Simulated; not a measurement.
Below: the electronic bands of Nb2COF MXene bilayer, AB.

Level of theory: plane-wave DFT, PBE-D3(BJ), built-in PAW. Run with cutoff 420 eV, 18×18×1 k-mesh, smearing width 0.05 eV, 2 layers, stack Nb2COF MXene bilayer (AB), PAW set soft 2. The program's warnings: xc potential rough in thin density. The first relaxation ran with spin and lost its moment, and the later runs have none; other magnetic states were not tried. Spin-orbit coupling is left out.

The electronic bands at the labelled points (eV, zero at the Fermi level):

| point | band 39 | band 40 | band 41 | band 42 | band 43 | band 44 | band 45 | band 46 |
| --- | --- | --- | --- | --- | --- | --- | --- | --- |
| Γ | -3.09 | -3.09 | -0.84 | -0.84 | -0.83 | -0.83 | -0.12 | -0.09 |
| halfway | -3.47 | -3.41 | -1.65 | -1.60 | 0.28 | 0.34 | 0.35 | 0.36 |
| M | -3.30 | -3.27 | -1.88 | -1.82 | 1.32 | 1.33 | 2.09 | 2.09 |
| halfway | -3.48 | -3.41 | -1.36 | -1.30 | 1.01 | 1.05 | 1.43 | 1.43 |
| K | -3.94 | -3.93 | -0.22 | -0.19 | 0.18 | 0.25 | 0.90 | 0.90 |
| halfway | -3.34 | -3.30 | -1.06 | -0.97 | -0.83 | -0.80 | 1.38 | 1.42 |
| Γ | -3.09 | -3.09 | -0.84 | -0.84 | -0.83 | -0.83 | -0.12 | -0.09 |

**Question.** Read off the main features.

Of the bands kept, 4 cross the Fermi level on this path. An even count of 86 valence electrons could fill 43 bands, but bands overlap in energy here, so the system is a metal.

Measured cost of this study's runs, whether or not they are used above (Nb2COF, 10 atoms), all on 4 threads of Intel Xeon 6975P-C (Granite Rapids), shared host:

| run | level | k-mesh | cutoff | runs | wall time |
| --- | --- | --- | --- | --- | --- |
| cell relaxation | PBE-D3(BJ), spin-polarised | 12×12×1 | 420 eV | 1 | 4.7 min |
| SCF, bands and DOS | PBE-D3(BJ) | 18×18×1 | 420 eV | 2 | 35 to 38 s each |
| SCF and bands | PBE-D3(BJ) | 18×18×1 | 420 eV | 4 | 20 to 21 s each |
| relaxation of atoms | PBE-D3(BJ) | 12×12×1 | 420 eV | 2 | 18 s each |
| SCF and bands (altered settings) | r2SCAN+D3(BJ) | 18×18×1 | 500 eV | 1 | 31 s |

[Hosts, paths, dates, database ids (printed as entryN), source tags and the programs' standing remarks are cut or masked in the printed files.]

[Maps of the electrostatic potential energy from the program leave out the sawtooth potential of an applied field or a dipole correction, so their vacuum need not be flat; planar profiles and work functions include it.]
